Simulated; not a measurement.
# 1T-TiS2 monolayer in a perpendicular field, part 2 of 4

What dipole does a perpendicular field induce in the 1T-TiS2 monolayer? A positive field points along +c.

Plane-wave DFT, PBE-D3(BJ), built-in PAW (the session's first sound run).

So far. Step 2 (Relaxation): The lattice constant a goes from 3.410 to 3.370 Å.

## 3. Atoms held, field 0, start network

A sawtooth potential applies the field, turning back in the middle of the vacuum. With the dipole correction the typed value is the field outside the slab. The induced dipole is small, so the SCF threshold is tight.

The cell differs from the one that the last finished run ended in (c 37.214 → 20.863 Å).

File input.yaml:

```yaml
crystal:
  lattice:
    - [3.3695376782, 0.0, 0.0]
    - [-1.6847688391, 2.9181052283, 0.0]
    - [0.0, 0.0, 20.8633818992]
  atoms:
    - { symbol: S, position: [0.6666666667, 0.3333333333, 0.4313778103] }
    - { symbol: Ti, position: [0.0, 0.0, 0.5] }
    - { symbol: S, position: [0.3333333333, 0.6666666667, 0.5686221897] }
kpoints:
  mp_grid: { grid: [18, 18, 1] }
  band_path:
    path: [[0, 0, 0], [0.5, 0, 0], [0.33333333, 0.33333333, 0], [0, 0, 0]]
    npoints: 16
hamiltonian:
  xc: pbe
  dispersion: d3bj
scf:
  occupations: { method: fermi_dirac, width: 0.02585 }
  convergence: { dr2_threshold: 1.0e-10 }
efield:
  axis: 3
  dipole_correction: true
  ramp_position: 0.97
  ramp_width: 0.06
  amplitude: 0
output:
  dos: { projected: true, e_range: [-6, 5] }
  bader: true
  write_potential: true
  write_density: true
  volumetric_format: npy
  elf: true
```

Command:

```
dft run input.yaml --threads 2 --pin off --max-ram 3072MiB --backend cpu --events-out ev --progress --plain --runs-dir out
```

Numbers of over 12 decimals in the logs are rounded to 6 here.

The log of the run:

```text
[...]
Crystal: 3 atoms, lattice volume = 205.143 Å³
Basis set: ecut = 420 eV, 4029 PW (Γ)
Bands: 16, of which v1, the nominal top of the filled ones, is band 12 counted from 1 (11 counted from 0)
Symmetry: 6 space group operations
k-points: 37 of 324 (time reversal used)
[...]
SCF iter   1: F=—  HF=-4308.514828 eV  |F-HF|=—  |Δ(HF+E_count)|=         —  Δρ=1.63e-3  dr2=1.16e-2  ethr=1.77e-3  p=0.000 e·Å  D=1.42e-14 V/Å  ΔV_dip=-0.00 eV  dr2_dipole=9.68e-9  V_vac-E_F(+/−)=5.75/5.75 eV  ⟨swp⟩=8.8  Hψ=3988  notcnv=0
efield: sawtooth ramp at fractional position 0.9700 (set: `efield.ramp_position`, or a place that a band, a saddle search or an elastic batch's reference lends), width 0.0600; the density the first Hamiltonian is built on has a dipole p = 0.000 e·Å; the dipole correction subtracts the counter field D = 1.42e-14 V/Å, which shifts the + side's vacuum level by -0.00 eV against the − side's; the planar-averaged density in the ramp window peaks in size at 1.4e-5 e/Å³
[...]
SCF iter   2: F=—  HF=-4308.524382 eV  |F-HF|=—  |Δ(HF+E_count)|=   9.55e-3  Δρ=4.08e-3  dr2=8.13e-2  ethr=4.82e-5  p=-0.000 e·Å  D=-4.88e-5 V/Å  ΔV_dip=0.00 eV  dr2_dipole=2.56e-7  V_vac-E_F(+/−)=5.90/5.90 eV  ⟨swp⟩=4.0  Hψ=1831  notcnv=0
[...]
SCF iter  10: F=-4308.514995 eV  HF=-4308.514995 eV  |F-HF|=1.73e-11  |Δ(HF+E_count)|=   1.11e-9  Δρ=9.16e-8  dr2=2.03e-11  ethr=1.00e-12  p=0.000 e·Å  D=3.98e-7 V/Å  ΔV_dip=-0.00 eV  dr2_dipole=2.51e-12  V_vac-E_F(+/−)=5.74/5.74 eV  ⟨swp⟩=1.6  Hψ=1809  notcnv=0
SCF 1 converged in 10 iterations: F = -4308.514995 eV  dr2 = 2.03e-11
[...]
NSCF: frozen V_eff on 49 k-points
efield: sawtooth ramp at fractional position 0.9700 (kept from the solve that this one continues, or follows in the run), width 0.0600; the density the first Hamiltonian is built on has a dipole p = 0.000 e·Å; the dipole correction subtracts the counter field D = 3.98e-7 V/Å, which shifts the + side's vacuum level by -0.00 eV against the − side's; the planar-averaged density in the ramp window peaks in size at 2.3e-6 e/Å³
WARN: The output density's exchange-correlation potential varies sharply where the density is thin. Do not read a vacuum level from v_tot or v_xc, or from such a field of the output density. On a cell that repeats whose density bears no net charge and no dipole along the vacuum's axis use v_es (v_loc + v_h of the components); under efield.dipole_correction with no amplitude use v_es + v_field, which holds any externa [...]
SCF converged after 10 iterations
Free energy (F): -4308.514995 eV
[...]
Internal energy: -4308.514118 eV  (E = F + TS)
E sigma→0 (E₀):  -4308.514556 eV
Entropy (-TS):   -0.000878 eV (-0.293 meV/atom)
Fermi energy:    -1.954656 eV
Dipole field:    D = -0.000002 V/Å  (p = -0.000002 e·Å, saw-weighted, corrected)
Work function:   Φ+ = 5.7424 eV   Φ− = 5.7424 eV
Levels:          The Fermi level and band energies are counted from a zero that moves with the ramp; work functions are not
[...]
--- Band table (eV; the first three rows and the last of 37) ---
  k-point 0: bands = [... 8 lower, -4.6712, -3.4651, -1.8543, -1.8543, -1.4681, -1.4681, -0.8956, 1.7351]
  k-point 1: bands = [... 8 lower, -4.6580, -3.3475, -2.2572, -2.1008, -1.3290, -1.2286, -0.8084, 1.5855]
  k-point 2: bands = [... 8 lower, -4.6226, -3.1307, -2.9557, -2.4531, -1.3056, -0.9010, -0.6086, 1.2694]
  k-point 36: bands = [... 8 lower, -6.0403, -4.6695, -4.4101, -4.4101, -0.7163, -0.2887, -0.2887, 1.3458]
--- Bader charges: 3 sites ---
  site symbol  charge [e]  shift [e]
     0      S     -0.8724     0.0005
     1     Ti      1.7446     0.0009
     2      S     -0.8724     0.0005
  estimated error of the sums over rays = 5.7e-4 e
```

It took 38 s on 2 threads of Arm Neoverse N1, shared host; peak memory 0.47 GiB.

In the SCF lines HF is the Harris–Foulkes energy and dr2 the Hartree energy of the density residual, in eV; the loop may stop once dr2 is under the threshold and the program's other checks hold. Hψ counts applications of the Hamiltonian.

Numbers from this step:

```yaml
energy_at_zero_smearing: -4308.5146 eV
work_function_upper_face: 5.742 eV
dipole_along_the_normal: -1.94e-6 e·Å
```

Running mean over a fixed 2.8 Å (it still follows the layers) of the planar mean; the ramp of the sawtooth is left out. The electron's electrostatic potential energy less the Fermi level by z:

z (Å), electron's electrostatic potential energy less the Fermi level (eV) and a bar from the least value:
```
      3.0       5.74 ##############################
      3.5       5.74 ##############################
      4.0       5.74 ##############################
      4.5       5.74 ##############################
      5.0       5.74 ##############################
      5.5       5.74 ##############################
      6.0       5.71 ##############################
      6.5       5.59 ##############################
      7.0       5.00 ############################
      7.5       3.25 ########################
      8.0       0.99 ###################
      8.5      -1.20 ##############
      9.0      -3.72 ########
      9.5      -6.13 ###
     10.0      -7.21 
     10.5      -7.36 
     11.0      -7.07 #
     11.5      -5.56 ####
     12.0      -2.99 ##########
     12.5      -0.60 ###############
     13.0       1.62 #####################
     13.5       3.82 ##########################
     14.0       5.26 #############################
     14.5       5.65 ##############################
     15.0       5.72 ##############################
     15.5       5.74 ##############################
     16.0       5.74 ##############################
     16.5       5.74 ##############################
     17.0       5.74 ##############################
     17.5       5.74 ##############################
```

The density of states has structure finer than the step of the table below, so its rows give means over 0.2 eV, whole bins alone (the curve runs from -6 to 2.02 eV). Peaks (eV: height): -4.13: 10.1, -3.79: 5.04, -2.80: 17.2, -2.66: 9.78, -1.97: 6.44, 1.58: 12.3, 1.91: 10.4.

Density of states against energy, zero at the Fermi level; means over each step:

```csv
energy (eV),density of states (states/eV a cell)
-5.6,0
-5.4,0.0175
-5.2,0.854
-5.0,1.01
-4.8,1.14
-4.6,2.07
-4.4,1.81
-4.2,5.66
-4.0,3.01
-3.8,2.65
-3.6,0.791
-3.4,1.16
-3.2,3.16
-3.0,3.84
-2.8,6.34
-2.6,5.43
-2.4,2.18
-2.2,1.80
-2.0,3.36
-1.8,2.44
-1.6,2.43
-1.4,3.12
-1.2,2.18
-1.0,2.04
-0.8,0.715
-0.6,0.357
-0.4,0.278
-0.2,0.206
0.0,0.334
0.2,1.29
0.4,1.62
0.6,2.89
0.8,2.38
1.0,1.55
1.2,1.65
1.4,3.12
1.6,6.08
1.8,5.08
```

Projected DOS per atom over height of the atomic layer and energy from the Fermi level. Layers: S Ti S from below.

Ten even steps from '_' (0.00 states/eV) to '@' (4.35 states/eV), each cell a mean:
```
__@@__
..@@..
__::__
__++__
__::__
______
______
______
::__::
::__::
::__::
..__..
------
------
......
..__..
--..--
::..::
..__..
______
______
______
```
Columns: height of the atomic layer (Å) from 9 to 11.9; rows upwards: energy from the Fermi level (eV) from -5.96 to 1.96.

The electronic bands at the labelled points (eV, zero at the Fermi level):

```
  point  band 9  band 10  band 11  band 12  band 13  band 14  band 15  band 16
      Γ   -2.72    -1.51     0.10     0.10     0.49     0.49     1.06     3.69
halfway   -2.94    -2.58    -1.16    -1.11     0.37     1.55     1.76     2.98
      M   -2.92    -2.72    -1.97    -1.33     0.02     1.58     2.00     3.68
halfway   -2.99    -2.84    -2.39    -2.06     0.75     1.65     1.84     3.14
      K   -4.09    -2.71    -2.46    -2.46     1.24     1.67     1.67     3.30
halfway   -3.29    -2.46    -2.05    -1.12     0.81     1.32     1.90     2.88
      Γ   -2.72    -1.51     0.10     0.10     0.49     0.49     1.06     3.69
```

The electronic bands as a text plot (rows in eV, shown from -5.3 to 2.8 only):

```
    2.6 |                                        **
    2.3 |
    1.9 |           *****************          ********
    1.6 |      **********************************      *****
    1.3 |  ******                      ********  **************
    0.9 |****                       ***        ********     *****
    0.6 |**********               **                   **********
    0.3 |*         ******      ***                              *
   -0.1 | **             ******                                *
   -0.4 |  ****                                             ***
   -0.8 |   *  **                                         ***
   -1.1 |   *********                               *********
   -1.4 |***         ***********                 ***   ** ** ****
   -1.8 |      *        ****    **             **     *  *
   -2.1 |       *           **********      ***     ** **
   -2.4 |       ******             **********    ******
   -2.8 |*******   *  *****************************    **********
   -3.1 |   ***     * ******       **          ****   *     *
   -3.5 |      **    *               **      **    ***   ***
   -3.8 |        *******               *  ***      ******
   -4.1 |       *****   ****************************** ***
   -4.5 |   ****     ***              *** ******          *****
   -4.8 |***            *           **                         **
   -5.1 |                ***********
         Γ                   M           K                      Γ
```

Valence density in the ca plane at fractional y = 0.000, with atoms of Ti within 0.2 Å of it. It is the smooth field of the valence electrons, not physical close to the nuclei.

Ten steps, logarithmic in the rise over the least value, from '0' (0.00 × 1e0 e/Å³) to '9' (9.76 × 1e0 e/Å³), each cell a mean:
```
00000000000000000001126898521100000000000000
00000000000000000011224676322110000000000000
00000000000000000012333333333210000000000000
00000000000000000123333222333321000000000000
00000000000000000123333222333321000000000000
00000000000000000123333222333210000000000000
00000000000000000012223454322210000000000000
00000000000000000001125787421100000000000000
00000000000000000001126999621100000000000000
```
Columns run along c (16.0 Å, from fractional 0.08 to 0.85 of the cell), rows up along a (3.4 Å). Atoms in or near the plane, at fractional coordinates: Ti at (0.50, 0.00).

Electrostatic potential energy in the ca plane at fractional y = 0.000, with atoms of Ti within 0.2 Å of it. With pseudopotentials it is smooth inside the atoms' cores, unlike the true potential.

Values in eV, 5 rows by 16 columns, each cell a mean:
```
  4   4   4   4   4   4   3  -2 -27 -22   0   3   4   4   4   4
  4   4   4   4   4   4   2  -2  -7  -6  -2   3   4   4   4   4
  4   4   4   4   4   4   1  -5  -2  -2  -4   2   4   4   4   4
  4   4   4   4   4   4   2  -2 -13 -10  -1   3   4   4   4   4
  4   4   4   4   4   4   3  -3 -29 -24   0   3   4   4   4   4
```
Columns run along c (16.0 Å, from fractional 0.08 to 0.85 of the cell; values clipped at the 3rd and 97th percentile), rows up along a (3.4 Å). Atoms in or near the plane, at fractional coordinates: Ti at (0.50, 0.00).

ELF in the ca plane at fractional y = 0.000, with atoms of Ti within 0.2 Å of it. It is the smooth field of the valence electrons, not physical close to the nuclei.

Ten even steps from '0' (0.00) to '9' (0.80), each cell a mean:
```
00000000000000000001114637411100000000000000
00000000000000000124432565235421000000000000
00000000000000002468874112488863100000000000
00000000000000013689997324899986310000000000
00000000000000014799998425899997410000000000
00000000000000013579986212699975210000000000
00000000000000001246752333357642000000000000
00000000000000000012213767312210000000000000
00000000000000000000005505400000000000000000
```
Columns run along c (16.0 Å, from fractional 0.08 to 0.85 of the cell), rows up along a (3.4 Å). Atoms in or near the plane, at fractional coordinates: Ti at (0.50, 0.00).

The work function of the upper face is 5.74 eV.

## 4. Single point, field 0.1 V/Å

input.yaml, as its differences from that of step 3:

```diff
@@ -23,8 +23,6 @@
   dipole_correction: true
-  ramp_position: 0.97
-  ramp_width: 0.06
-  amplitude: 0
+  ramp_position: 0.9401
+  ramp_width: 0.1198
+  amplitude: 0.1
 output:
-  dos: { projected: true, e_range: [-6, 5] }
-  bader: true
   write_potential: true
@@ -32,2 +30 @@
   volumetric_format: npy
-  elf: true
```

The log of the run:

```text
[...]
Crystal: 3 atoms, lattice volume = 205.143 Å³
Basis set: ecut = 420 eV, 4029 PW (Γ)
Bands: 16, of which v1, the nominal top of the filled ones, is band 12 counted from 1 (11 counted from 0)
Symmetry: 6 space group operations
k-points: 37 of 324 (time reversal used)
[...]
--- Band table (eV; the first three rows and the last of 37) ---
  k-point 0: bands = [... 8 lower, -4.6716, -3.4655, -1.8546, -1.8546, -1.4685, -1.4685, -0.8960, 1.7347]
  k-point 1: bands = [... 8 lower, -4.6584, -3.3479, -2.2576, -2.1012, -1.3293, -1.2289, -0.8088, 1.5851]
  k-point 2: bands = [... 8 lower, -4.6229, -3.1311, -2.9560, -2.4535, -1.3059, -0.9013, -0.6090, 1.2689]
  k-point 36: bands = [... 8 lower, -6.0407, -4.6699, -4.4200, -4.4009, -0.7167, -0.2896, -0.2885, 1.3426]
[key lines of the parts left out:]
SCF converged after 12 iterations
Free energy (F): -4308.516312 eV
Fermi energy:    -1.954989 eV
Dipole field:    D = 0.023223 V/Å  (p = 0.026328 e·Å, saw-weighted, corrected)
```

Wall time 18 s (2 threads); peak memory 0.45 GiB; 36 s of CPU time.

The dipole is 0.0263 e·Å.

## 5. Atoms held, field -0.1 V/Å

input.yaml, as its differences from that of step 4:

```diff
@@ -25,3 +25,3 @@
   ramp_width: 0.1198
-  amplitude: 0.1
+  amplitude: -0.1
 output:
```

The log of the run:

```text
[...]
Crystal: 3 atoms, lattice volume = 205.143 Å³
Basis set: ecut = 420 eV, 4029 PW (Γ)
Bands: 16, of which v1, the nominal top of the filled ones, is band 12 counted from 1 (11 counted from 0)
Symmetry: 6 space group operations
k-points: 37 of 324 (time reversal used)
[...]
--- Band table (eV; the first three rows and the last of 37) ---
  k-point 0: bands = [... 8 lower, -4.6716, -3.4655, -1.8546, -1.8546, -1.4685, -1.4685, -0.8960, 1.7347]
  k-point 1: bands = [... 8 lower, -4.6584, -3.3479, -2.2576, -2.1012, -1.3293, -1.2289, -0.8088, 1.5851]
  k-point 2: bands = [... 8 lower, -4.6229, -3.1311, -2.9560, -2.4535, -1.3059, -0.9013, -0.6090, 1.2689]
  k-point 36: bands = [... 8 lower, -6.0407, -4.6699, -4.4200, -4.4009, -0.7167, -0.2896, -0.2885, 1.3426]
[key lines of the parts left out:]
SCF converged after 12 iterations
Free energy (F): -4308.516312 eV
Fermi energy:    -1.954988 eV
Dipole field:    D = -0.023224 V/Å  (p = -0.026328 e·Å, saw-weighted, corrected)
```

Run time: 18 s. Hardware: 2 threads; peak memory 0.45 GiB; 36 s of CPU time.

The dipole is -0.0263 e·Å.

## 6. Single point, field 0.2 V/Å

input.yaml, as its differences from that of step 5:

```diff
@@ -25,3 +25,3 @@
   ramp_width: 0.1198
-  amplitude: -0.1
+  amplitude: 0.2
 output:
```

The log of the run:

```text
[...]
Crystal: 3 atoms, lattice volume = 205.143 Å³
Basis set: ecut = 420 eV, 4029 PW (Γ)
Bands: 16, of which v1, the nominal top of the filled ones, is band 12 counted from 1 (11 counted from 0)
Symmetry: 6 space group operations
k-points: 37 of 324 (time reversal used)
[...]
--- Band table (eV; the first three rows and the last of 37) ---
  k-point 0: bands = [... 8 lower, -4.6727, -3.4668, -1.8557, -1.8557, -1.4695, -1.4695, -0.8973, 1.7337]
  k-point 1: bands = [... 8 lower, -4.6595, -3.3492, -2.2587, -2.1023, -1.3304, -1.2300, -0.8100, 1.5838]
  k-point 2: bands = [... 8 lower, -4.6241, -3.1325, -2.9571, -2.4546, -1.3069, -0.9024, -0.6103, 1.2675]
  k-point 36: bands = [... 8 lower, -6.0419, -4.6708, -4.4307, -4.3925, -0.7177, -0.2912, -0.2891, 1.3388]
[key lines of the parts left out:]
SCF converged after 12 iterations
Free energy (F): -4308.520261 eV
Fermi energy:    -1.955991 eV
Dipole field:    D = 0.046451 V/Å  (p = 0.052661 e·Å, saw-weighted, corrected)
```

The job ended after 19 s (2 threads; peak memory 0.45 GiB; 37 s of CPU time).

The dipole is 0.0527 e·Å.

## 7. Single point, field -0.2 V/Å

input.yaml, as its differences from that of step 6:

```diff
@@ -25,3 +25,3 @@
   ramp_width: 0.1198
-  amplitude: 0.2
+  amplitude: -0.2
 output:
```

The log of the run:

```text
[...]
Crystal: 3 atoms, lattice volume = 205.143 Å³
Basis set: ecut = 420 eV, 4029 PW (Γ)
Bands: 16, of which v1, the nominal top of the filled ones, is band 12 counted from 1 (11 counted from 0)
Symmetry: 6 space group operations
k-points: 37 of 324 (time reversal used)
[...]
--- Band table (eV; the first three rows and the last of 37) ---
  k-point 0: bands = [... 8 lower, -4.6727, -3.4668, -1.8557, -1.8557, -1.4695, -1.4695, -0.8973, 1.7337]
  k-point 1: bands = [... 8 lower, -4.6595, -3.3492, -2.2587, -2.1023, -1.3304, -1.2300, -0.8100, 1.5838]
  k-point 2: bands = [... 8 lower, -4.6241, -3.1325, -2.9571, -2.4546, -1.3069, -0.9024, -0.6103, 1.2675]
  k-point 36: bands = [... 8 lower, -6.0419, -4.6708, -4.4307, -4.3925, -0.7177, -0.2912, -0.2891, 1.3388]
[key lines of the parts left out:]
SCF converged after 12 iterations
Free energy (F): -4308.520261 eV
Fermi energy:    -1.955991 eV
Dipole field:    D = -0.046450 V/Å  (p = -0.052660 e·Å, saw-weighted, corrected)
```

Elapsed: 19 s, on 2 threads; peak memory 0.44 GiB.

The dipole is -0.0527 e·Å.

## 8. Atoms held, field 0.35 V/Å

input.yaml, as its differences from that of step 7:

```diff
@@ -23,6 +23,8 @@
   dipole_correction: true
-  ramp_position: 0.9401
-  ramp_width: 0.1198
-  amplitude: -0.2
+  ramp_position: 0.912
+  ramp_width: 0.176
+  amplitude: 0.35
 output:
+  dos: { projected: true, e_range: [-6, 5] }
+  bader: true
   write_potential: true
@@ -30 +32,2 @@
   volumetric_format: npy
+  elf: true
```

The log of the run:

```text
[...]
Crystal: 3 atoms, lattice volume = 205.143 Å³
Basis set: ecut = 420 eV, 4029 PW (Γ)
Bands: 16, of which v1, the nominal top of the filled ones, is band 12 counted from 1 (11 counted from 0)
Symmetry: 6 space group operations
k-points: 37 of 324 (time reversal used)
[...]
k-point 2: bands = [... 8 lower, -4.6271, -3.1362, -2.9599, -2.4576, -1.3098, -0.9054, -0.6138, 1.2633]
  k-point 36: bands = [... 8 lower, -6.0453, -4.6734, -4.4480, -4.3812, -0.7206, -0.2949, -0.2913, 1.3316]
--- Bader charges: 3 sites ---
  site symbol  charge [e]  shift [e]
     0      S     -0.8884     0.0005
     1     Ti      1.7445     0.0009
     2      S     -0.8562     0.0005
  estimated error of the sums over rays = 6.8e-4 e
[key lines of the parts left out:]
SCF converged after 13 iterations
Free energy (F): -4308.531124 eV
Fermi energy:    -1.958763 eV
Dipole field:    D = 0.081315 V/Å  (p = 0.092186 e·Å, saw-weighted, corrected)
```

The job ended after 41 s (2 threads; peak memory 0.45 GiB).

The dipole is 0.0922 e·Å.

[end of part 2 of 4]

[Logs are printed without paths, hosts, clocks, repeated set-up lines and the standing remarks that a program may print on its own settings, such as how far it seeks lower states.]

[Hosts, paths, dates, database ids (printed as entryN), source tags and the programs' standing remarks are cut or masked in the printed files.]

[Maps of the electrostatic potential energy from the program leave out the sawtooth potential of an applied field or a dipole correction, so their vacuum need not be flat; planar profiles and work functions include it.]
